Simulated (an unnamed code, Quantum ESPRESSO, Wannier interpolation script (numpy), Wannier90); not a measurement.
# 1T NiSe2 monolayer: spin Hall conductivity from Wannier functions

Wanted: a Wannier model of 1T NiSe2 monolayer with spin–orbit coupling and its spin Hall conductivity.

Calculated with the unnamed code; PBE, plane waves, spinors with spin–orbit coupling; Wannier interpolation.

This is a report of a sequence of runs, with most program output left out.

## (1) Set-up

The cell holds 3 atoms: 1 Ni and 2 Se. Cell: a = 3.348 Å, b = 3.348 Å, c = 15.820 Å, α = 90.0°, β = 90.0°, γ = 120.0°. own sheet built from covalent radii, 13 A of vacuum; start for a relaxation. Vacuum lies along c.

 

## (2) Coarse relaxation

The built sheet is only a guess, so atoms and in-plane cell are relaxed first, cheaply: no spin–orbit coupling and a coarse mesh. The height of the cell is held.

Input file input.yaml:

```yaml
crystal:
  lattice:
    - [3.34768, 0.0, 0.0]
    - [-1.67384, 2.899176, 0.0]
    - [0.0, 0.0, 15.82]
  atoms:
    - { symbol: Ni, position: [0.0, 0.0, 0.5] }
    - { symbol: Se, position: [0.33333333, 0.66666667, 0.58899497] }
    - { symbol: Se, position: [0.66666667, 0.33333333, 0.41100503] }
kpoints:
  mp_grid: { grid: [6, 6, 1] }
scf:
  occupations: { method: fermi_dirac, width: 0.05 }
  max_iter: 100
hamiltonian:
  xc: pbe
relax:
  adjacent_minimum: "off"
  f_tol: 0.05
  max_steps: 40
  cell: { fix: [c, alpha, beta] }
```

Started as:

```
$ dft run input.yaml --threads 4 --pin off --max-ram 10240MiB --backend cpu --events-out ev --progress --plain --runs-dir out
```

Elapsed: 4.7 s, on 4 threads of Arm Neoverse V2, shared host; peak memory 0.46 GiB.

The steps of the relaxation:

```
step  energy less that of the first step (eV)  largest force component (eV/Å)  pressure (GPa)  volume (Å³)
   1                                   0.0000                          0.3086            0.59       153.54
   2                                  -0.1390                          0.2820            0.15       164.43
   3                                  -0.1191                          0.4686           -0.01       180.33
   4                                  -0.1764                          0.0215            0.01       171.35
  5*                                  -0.1782                          0.0228            0.03       171.35
   6                                  -0.1784                          0.0088            0.01       172.14
  7*                                  -0.1784                          0.0088            0.01       172.14
```

Relaxation steps marked * repeat the geometry before them on a plane-wave basis chosen anew for their cell, so energy and pressure can jump there. Relaxation step 3 was tried and not accepted.

Forces are held to the 12 operations that the run works with; a distortion that breaks them can't arise in this run.

```
cell as run  before  after  change
      a (Å)   3.348  3.545  +5.9 %
      b (Å)   3.348  3.545  +5.9 %
```

The atoms that moved most (Å, along periodic axes as changes of fractional coordinates times the final cell, across vacuum about the mean position):

```
atom     dx     dy      dz  length
 Se2  0.000  0.000  -0.172   0.172
 Se3  0.000  0.000   0.172   0.172
```

Final coordinates:

```cif
data_structure
_symmetry_space_group_name_H-M 'P 1'
_symmetry_Int_Tables_number 1
_cell_length_a 3.5447
_cell_length_b 3.5447
_cell_length_c 15.8200
_cell_angle_alpha 90.000
_cell_angle_beta 90.000
_cell_angle_gamma 120.000
_cell_volume 172.14
loop_
_atom_site_label
_atom_site_type_symbol
_atom_site_fract_x
_atom_site_fract_y
_atom_site_fract_z
_atom_site_occupancy
Ni1 Ni 0.00000 0.00000 0.50000 1
Se2 Se 0.33333 0.66667 0.57811 1
Se3 Se 0.66667 0.33333 0.42189 1
```

## (3) Relaxation

A finer mesh and a tighter force limit carry the relaxation on; a new start also renews the basis for the changed cell.

Input file input.yaml:

```yaml
crystal:
  lattice:
    - [3.5446802136, 0.0, 0.0]
    - [-1.7723401068, 3.0697831132, 0.0]
    - [0.0, 0.0, 15.82]
  atoms:
    - { symbol: Ni, position: [0.0, 0.0, 0.5] }
    - { symbol: Se, position: [0.3333333333, 0.6666666667, 0.5781127131] }
    - { symbol: Se, position: [0.6666666667, 0.3333333333, 0.4218872869] }
kpoints:
  mp_grid: { grid: [8, 8, 1] }
scf:
  occupations: { method: fermi_dirac, width: 0.05 }
  max_iter: 100
hamiltonian:
  xc: pbe
relax:
  adjacent_minimum: "off"
  f_tol: 0.01
  max_steps: 60
  cell: { fix: [c, alpha, beta] }
```

The job ended after 2.8 s (4 threads; peak memory 0.47 GiB).

The steps of the relaxation:

```
step  energy less that of the first step (eV)  largest force component (eV/Å)  pressure (GPa)  volume (Å³)
   1                                   0.0000                          0.0251           -0.04       172.14
   2                                  -0.0004                          0.0133           -0.03       171.35
   3                                  -0.0004                          0.0031           -0.01       171.32
  4*                                  -0.0004                          0.0031           -0.01       171.32
```

Relaxation steps marked * repeat the geometry before them on a plane-wave basis chosen anew for their cell, so energy and pressure can jump there.

The run keeps the 12 symmetry operations that it works with, so distortions that break them were not tested.

```
cell as run  before  after  change
      a (Å)   3.545  3.536  -0.2 %
      b (Å)   3.545  3.536  -0.2 %
```

Final coordinates:

```xyz
3
Lattice="3.5362 0.0000 0.0000 -1.7681 3.0625 0.0000 0.0000 0.0000 15.8200" Properties=species:S:1:pos:R:3
Ni    0.0000    0.0000    7.9100
Se    0.0000    2.0416    9.1528
Se    1.7681    1.0208    6.6672
```

## (4) The state with spin–orbit coupling

Without spin–orbit coupling the spin Hall conductivity of a non-magnetic crystal vanishes, so the run uses two-component states. It also sets the energy scale for the windows of the Wannier step. A path through the zone is solved too, as a test for the model.

Input file input.yaml:

```yaml
crystal:
  lattice:
    - [3.536228735, 0.0, 0.0]
    - [-1.7681143675, 3.0624639181, 0.0]
    - [0.0, 0.0, 15.82]
  atoms:
    - { symbol: Ni, position: [0.0, 0.0, 0.5] }
    - { symbol: Se, position: [0.3333333333, 0.6666666667, 0.5785592583] }
    - { symbol: Se, position: [0.6666666667, 0.3333333333, 0.4214407417] }
kpoints:
  mp_grid: { grid: [7, 7, 1] }
  band_path:
    path:
      - [0.0, 0.0, 0.0]
      - [0.5, 0.0, 0.0]
      - [0.3333333333, 0.3333333333, 0.0]
      - [0.0, 0.0, 0.0]
    npoints: 15
scf:
  occupations: { method: fermi_dirac, width: 0.05 }
  n_extra_bands: 8
  max_iter: 120
hamiltonian:
  xc: pbe
magnetization:
  noncollinear: true
  spin_orbit: true
output:
  write_bands: true
  eigenvalues: true
checkpoint:
  write: ck
```

Wall time 19 s (4 threads); peak memory 1 GiB; 73 s of CPU time.

This step gave:

| Item | Value |
| --- | --- |
| Fermi energy | 0.4484 eV |
| gap, the smaller of mesh and path | 0.039 eV |

The run, held to time reversal, converged; its Fermi energy lies at 0.45 eV on this program's zero.

## (5) Topological invariants

The run restarts from the converged density, follows the filled states over planes of the zone, and reads parities where the symmetry of the state allows it.

input.yaml, the sections that differ from step 4:

```yaml
kpoints:
  mp_grid: { grid: [7, 7, 1] }
checkpoint:
  read: ck
output:
  topological_invariants: true
# crystal, scf, hamiltonian, magnetization: as in step 4
```

Elapsed: 24 s, on 4 threads; peak memory 1.1 GiB.

Planes of the zone:

```
normal   place  result
    b3  centre   ν = 0
```

Odd-parity filled bands at the time-reversal-invariant points:

```
              k  odd bands
(0.0, 0.0, 0.0)         24
(0.0, 0.5, 0.0)         24
(0.5, 0.0, 0.0)         24
(0.5, 0.5, 0.0)         24
```

The Z₂ index is 0: no edge states are protected by time reversal.

## (6) The Wannier set

Hall sums need up to millions of k-points, far too many to solve directly. Wannier functions carry the Hamiltonian from a coarse mesh to any point. States in the frozen window are kept exactly on the mesh, and the wide outer window gives the s and p orbitals states to project on.

Trial orbitals: Ni 4s, Ni 3d, Se 4s and Se 4p (28 spinor functions). The windows are counted from the Fermi energy of the run before: outer to 11.0 eV above it, frozen to 3.0 eV.

input.yaml: that of step 5 with these lines changed.

```diff
@@ -23,2 +23,10 @@
 output:
-  topological_invariants: true
+  wannier:
+    kmesh: [5, 5, 1]
+    projections:
+      - { species: Ni, l: s, shell: 4 }
+      - { species: Ni, l: d, shell: 3 }
+      - { species: Se, l: s, shell: 4 }
+      - { species: Se, l: p, shell: 4 }
+    seedname: w
+    disentanglement: { window: [-14.7, 11.45], frozen_window: [-14.7, 3.48] }
```

Wall time 15 s (4 threads); peak memory 0.93 GiB; 57 s of CPU time.

The run warns that some states missed the solver's threshold; the test on the path below shows whether that reached the model.

The run wrote the overlaps, projections and energies for the next step.

## (7) Interpolation on dense meshes

The spin Berry curvature peaks sharply where spin–orbit coupling splits states near the Fermi energy, so the sum is repeated on finer meshes, and a temperature smooths the occupation step.

A script picks the subspace from the projections, lowers the spread by a short descent, and takes spin and orbital operators from the orthonormalised projections. Pairs of states closer than 0.02 eV are damped in the spin and orbital sums (the key broadening serves the optics alone). Meshes are rounded to multiples of the Wannier mesh, and the results are averaged over the point group, which imposes its zeros and equalities. The tops of the windows are set anew from the energies on the Wannier mesh. The cell holds 15.8 Å along the normal, vacuum included. Logs give S/cm of that cell; tables and results give the sheet's conductance, and components with a current or field along the normal have no meaning.

Input file berry.in:

```
seed = w
model = projections
fermi_energy = 0.45766
temperature = 100
threads = 4
meshes = 55 55 1  115 115 1  170 170 1
reduce_mesh = true
outer_window = -14.7 11.22
frozen_window = -14.7 3.48
subspace_iterations = 15
spread_steps = 150
start = atomic
broadening = 0.1
bands_file = bands.tsv
path = 0 0 0  0.5 0 -0  0.33333333 0.33333333 0  0 0 0
check_window = 1.52
```

Started as:

```
$ python berry.py berry.in
```

Run time: 4.7 s. Hardware: 4 threads; peak memory 0.15 GiB; 12 s of CPU time.

The coarse mesh showed a gap, so the Fermi energy was left as typed; on the dense mesh the bands cross it and the electron count is off, so these sums are not taken as properties.

Numbers from this step:

```
least singular value of the projections            : 0.3631
miss along the path near the Fermi energy, r.m.s.  : 0.02024 eV
miss along the path near the Fermi energy, largest : 0.07287 eV
```

## (8) What came out

```yaml
hall_conductivities: none obtained
```

In words: No Hall value is taken from this chain: the electron count at the typed Fermi energy is off, as told above.

[Logs and program files are shortened in this print: banners, set-up blocks, solver, clock and traceback lines can be left out without a mark of their own.]

[Logs are printed without paths, hosts, clocks, repeated set-up lines and the standing remarks that a program may print on its own settings, such as how far it seeks lower states.]

[Hosts, paths, dates, database ids (printed as entryN), source tags and the programs' standing remarks are cut or masked in the printed files.]

[Where a cell is said to come from a database of computed structures, the database is the Materials Project.]

[Lattice constants of own cells that a recipe calls measured were typed without a cited source.]

[This study's Quantum ESPRESSO runs used version 7.5.]
